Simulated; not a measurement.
# Stack of CrGe2N4 under H-SiC-F chair, shifted by two thirds of the diagonal in a perpendicular field, part 3 of 5

What dipole does a perpendicular field induce in the stack of CrGe2N4 under H-SiC-F chair, shifted by two thirds of the diagonal? A positive field points along +c.

Plane-wave DFT, PBE+U-D3(BJ), built-in PAW.

So far, work function, upper face (eV): step 3 (atoms held, field 0) 3.24.

**6. Atoms held, field 0.1 V/Å**

Input file input.yaml:

```yaml
crystal:
  lattice:
    - [3.0413892692, 0.0, 0.0]
    - [-1.5206946346, 2.6339203699, 0.0]
    - [0.0, 0.0, 31.5628673004]
  atoms:
    - { symbol: "N", position: [0.0, 0.0, 0.2851451965], spin: -0.02 }
    - { symbol: Ge, position: [0.3333333333, 0.6666666667, 0.3048863838] }
    - { symbol: "N", position: [0.3333333333, 0.6666666667, 0.3643939251], spin: -0.28 }
    - { symbol: Cr, position: [0.0, 0.0, 0.3998952962], spin: 2.25 }
    - { symbol: "N", position: [0.3333333333, 0.6666666667, 0.4353844155], spin: -0.28 }
    - { symbol: Ge, position: [0.3333333333, 0.6666666667, 0.4948814823] }
    - { symbol: "N", position: [0.0, 0.0, 0.5145519363], spin: -0.02 }
    - { symbol: F, position: [0.3333333333, 0.6666666667, 0.6028533782] }
    - { symbol: C, position: [0.3333333333, 0.6666666667, 0.6479053116] }
    - { symbol: Si, position: [0.0, 0.0, 0.6674081971] }
    - { symbol: H, position: [0.0, 0.0, 0.7148548035] }
magnetization:
  spin_polarized: true
kpoints:
  mp_grid: { grid: [18, 18, 1] }
  band_path:
    path: [[0, 0, 0], [0.5, 0, 0], [0.33333333, 0.33333333, 0], [0, 0, 0]]
    npoints: 16
hamiltonian:
  xc: pbe
  dispersion: d3bj
  hubbard: { sites: [{ species: Cr, l: d, u_eff: 3.0 }] }
scf:
  occupations: { method: fermi_dirac, width: 0.05 }
  convergence: { dr2_threshold: 1.0e-10 }
efield:
  axis: 3
  dipole_correction: true
  ramp_position: 0.937
  ramp_width: 0.1134
  amplitude: 0.1
output:
  write_potential: true
  write_density: true
  volumetric_format: npy
```

Launch:

```
$ dft run input.yaml --threads 4 --pin off --max-ram 12288MiB --backend cpu --events-out ev --progress --plain --runs-dir out
```

Numbers of over 12 decimals in the logs are rounded to 6 here.

The program printed:

```text
[...]
Crystal: 11 atoms, lattice volume = 252.843 Å³
Basis set: ecut = 420 eV, 4917 PW (Γ)
Bands: 52, of which v1, the nominal top of the filled ones, is band 39 counted from 1 (38 counted from 0)
Symmetry: 6 space group operations
k-points: 37 of 324 (time reversal used)
[...]
Starting moments: Σ|m| = 2.85 μB on 5 of 11 sites
[...]
k-point 1 ↑: bands = [... 35 lower, 0.2458, 0.4008, 0.4564, 1.0175, 3.1529, 3.3816, 3.5017, 3.5140, ... 9 higher]
  k-point 2 ↑: bands = [... 35 lower, -0.2722, 0.2479, 0.3740, 1.1038, 3.0841, 3.2868, 3.3616, 3.4685, ... 9 higher]
  k-point 36 ↓: bands = [... 35 lower, -0.8478, -0.0094, 0.4493, 3.9351, 5.1231, 5.1845, 5.2778, 5.3698, ... 9 higher]
Occupation matrices written to <dir>
[key lines of the parts left out:]
SCF converged after 26 iterations
Magnetization: 2.0000 μB (40.0000 up, 38.0000 down)
Free energy (F): -15212.525651 eV
Fermi energy:    1.915501 eV
Dipole field:    D = 0.122403 V/Å  (p = 0.171033 e·Å, saw-weighted, corrected)
```

Elapsed: 88 s, on 4 threads of Arm Neoverse V1, shared host; peak memory 1.6 GiB; 5.8 min of CPU time.

The dipole is 0.171 e·Å, 0.0534 e·Å from its value without field.

**7. Single point, field 0.2 V/Å**

input.yaml, as its differences from that of step 6:

```diff
@@ -36,3 +36,3 @@
   ramp_width: 0.1134
-  amplitude: 0.1
+  amplitude: 0.2
 output:
```

The program printed:

```text
[...]
Crystal: 11 atoms, lattice volume = 252.843 Å³
Basis set: ecut = 420 eV, 4917 PW (Γ)
Bands: 52, of which v1, the nominal top of the filled ones, is band 39 counted from 1 (38 counted from 0)
Symmetry: 6 space group operations
k-points: 37 of 324 (time reversal used)
[...]
Starting moments: Σ|m| = 2.85 μB on 5 of 11 sites
[...]
k-point 1 ↑: bands = [... 35 lower, 0.3537, 0.3660, 0.5149, 0.9271, 3.2251, 3.3313, 3.4078, 3.4322, ... 9 higher]
  k-point 2 ↑: bands = [... 35 lower, -0.1603, 0.2790, 0.3618, 1.0122, 2.9950, 3.2068, 3.2678, 3.5821, ... 9 higher]
  k-point 36 ↓: bands = [... 35 lower, -0.9413, -0.1074, 0.3607, 3.8415, 5.1841, 5.2558, 5.2618, 5.3326, ... 9 higher]
Occupation matrices written to <dir>
[key lines of the parts left out:]
SCF converged after 26 iterations
Magnetization: 2.0000 μB (40.0000 up, 38.0000 down)
Free energy (F): -15212.545419 eV
Fermi energy:    1.821897 eV
Dipole field:    D = 0.160546 V/Å  (p = 0.224332 e·Å, saw-weighted, corrected)
```

It took 90 s on 4 threads; peak memory 1.6 GiB; 5.9 min of CPU time.

The dipole is 0.224 e·Å, 0.107 e·Å from its value without field.

**8. Atoms held, field 0.3 V/Å**

input.yaml, as its differences from that of step 7:

```diff
@@ -34,6 +34,8 @@
   dipole_correction: true
-  ramp_position: 0.937
-  ramp_width: 0.1134
-  amplitude: 0.2
+  ramp_position: 0.9347
+  ramp_width: 0.118
+  amplitude: 0.3
 output:
+  dos: { projected: true, e_range: [-6, 5] }
+  bader: true
   write_potential: true
@@ -41 +43,2 @@
   volumetric_format: npy
+  elf: true
```

The program printed:

```text
[...]
Crystal: 11 atoms, lattice volume = 252.843 Å³
Basis set: ecut = 420 eV, 4917 PW (Γ)
Bands: 52, of which v1, the nominal top of the filled ones, is band 39 counted from 1 (38 counted from 0)
Symmetry: 6 space group operations
k-points: 37 of 324 (time reversal used)
[...]
Starting moments: Σ|m| = 2.85 μB on 5 of 11 sites
[...]
3     Cr      1.6289     0.0005     2.5809
     4      N     -1.3142     0.0046    -0.2696
     5     Ge      1.9713     0.0206     0.0069
     6      N     -1.4518     0.0157    -0.0327
     7      F     -0.5870     0.0039    -0.0003
     8      C     -1.5295     0.0101     0.0000
     9     Si      2.7534     0.0176     0.0000
    10      H     -0.6445     0.0037     0.0000
  estimated error of the sums over rays = 4.1e-4 e
[key lines of the parts left out:]
SCF converged after 25 iterations
Magnetization: 2.0000 μB (40.0000 up, 38.0000 down)
Free energy (F): -15212.570513 eV
Fermi energy:    1.726992 eV
Dipole field:    D = 0.198623 V/Å  (p = 0.277535 e·Å, saw-weighted, corrected)
```

Elapsed: 1.9 min, on 4 threads; peak memory 1.6 GiB; 7.5 min of CPU time.

The dipole is 0.278 e·Å, 0.160 e·Å from its value without field.

**9. Response, atoms held**

This step: plane-wave DFT, PBE+U-D3(BJ), built-in PAW; response to a field along the normal, atoms held.

The dipoles give the slope, and the difference of two potentials shows where the field is screened.

Numbers from this step:

```
equivalent conductor thickness p/(ε₀AE) : 12.08 Å
distance between the outer atoms        : 13.56 Å
```

The dipole of the cell by applied field:

```tsv
applied field (V/Å)	dipole of the cell (e·Å)
-0.050	0.0908
0.000	0.118
0.050	0.144
0.100	0.171
0.200	0.224
0.300	0.278
```

The total moment stays at 2 μB for applied field from -0.05 to 0.3 V/Å.

Local field over the applied field, running mean. From the potentials at -0.05 and 0.05 V/Å; running mean over 2.5 Å. Table of local field over applied field by z:

```tsv
z (Å)	local field over applied field
5	0.998
6	0.984
7	0.874
8	0.570
9	0.255
10	0.127
11	0.102
12	0.0597
13	0.0491
14	0.0948
15	0.118
16	0.197
17	0.432
18	0.553
19	0.437
20	0.201
21	0.172
22	0.280
23	0.573
24	0.866
25	0.983
26	0.999
27	1.000
```

The induced electron density oscillates, so the rows of the table below give means over windows of 0.5 Å about each position, cut where the curve ends. Its maxima inside the range that stand out by 2 % of the span (Å: e/Å³ per V/Å): 8.18: 0.00384, 9.21: 0.00169, 10.67: 8.6e-4, 11.54: 0.00166, 13.01: 6.1e-4, 14.03: 2.5e-4, 15.34: 0.00158, 16.37: -5.3e-4, 18.56: 0.00362, 19.29: 0.00149, 20.46: 0.00362, 21.92: 0.00121. Its minima: 8.91: 4.7e-4, 9.94: -0.00157, 11.11: -1.9e-4, 12.13: -6.1e-4, 13.74: -0.00159, 14.61: -8.4e-4, 16.07: -0.00154, 16.95: -0.00353, 19.00: 1.3e-4, 19.73: -3.4e-4, 21.19: -0.00319, 22.80: -0.00389.

Electrons, planar mean, per unit field. Table of induced electron density by z; means over each step:

```tsv
z (Å)	induced electron density (e/Å³ per V/Å)
4.5	1.8e-6
5.0	6.2e-6
5.5	2.2e-5
6.0	7.3e-5
6.5	2.3e-4
7.0	6.8e-4
7.5	0.00172
8.0	0.00334
8.5	0.00284
9.0	0.00102
9.5	2.5e-4
10.0	-0.00113
10.5	5.4e-4
11.0	1.9e-4
11.5	9.9e-4
12.0	-1.3e-4
12.5	-2.1e-4
13.0	4.6e-4
13.5	-7.7e-4
14.0	-2.9e-4
14.5	-6.0e-4
15.0	2.7e-4
15.5	9.7e-4
16.0	-0.00112
16.5	-0.00146
17.0	-0.00328
17.5	-0.00187
18.0	6.3e-4
18.5	0.00310
19.0	0.00115
19.5	4.7e-4
20.0	7.0e-4
20.5	0.00253
21.0	-0.00215
21.5	-0.00111
22.0	7.0e-4
22.5	-0.00235
23.0	-0.00347
23.5	-0.00188
24.0	-7.4e-4
24.5	-2.4e-4
25.0	-7.4e-5
25.5	-2.1e-5
26.0	-5.6e-6
26.5	-1.5e-6
27.0	-4.0e-7
```

By hand: between -0.05 and 0.05 V/Å the dipole changes by 0.05351 e·Å, a slope of 0.5351 e·Å²/V. A perfect conductor of thickness t has p = ε₀AEt, so t = 180.95 × 0.5351 / 8.011 = 12.09 Å (e/ε₀ = 180.95 V·Å, A in Å²).

The induced dipole is that of a conductor 12.08 Å thick.

(Continued in part 4 of 5.)

[Logs are printed without paths, hosts, clocks, repeated set-up lines and the standing remarks that a program may print on its own settings, such as how far it seeks lower states.]

[Hosts, paths, dates, database ids (printed as entryN), source tags and the programs' standing remarks are cut or masked in the printed files.]

[Maps of the electrostatic potential energy from the program leave out the sawtooth potential of an applied field or a dipole correction, so their vacuum need not be flat; planar profiles and work functions include it.]
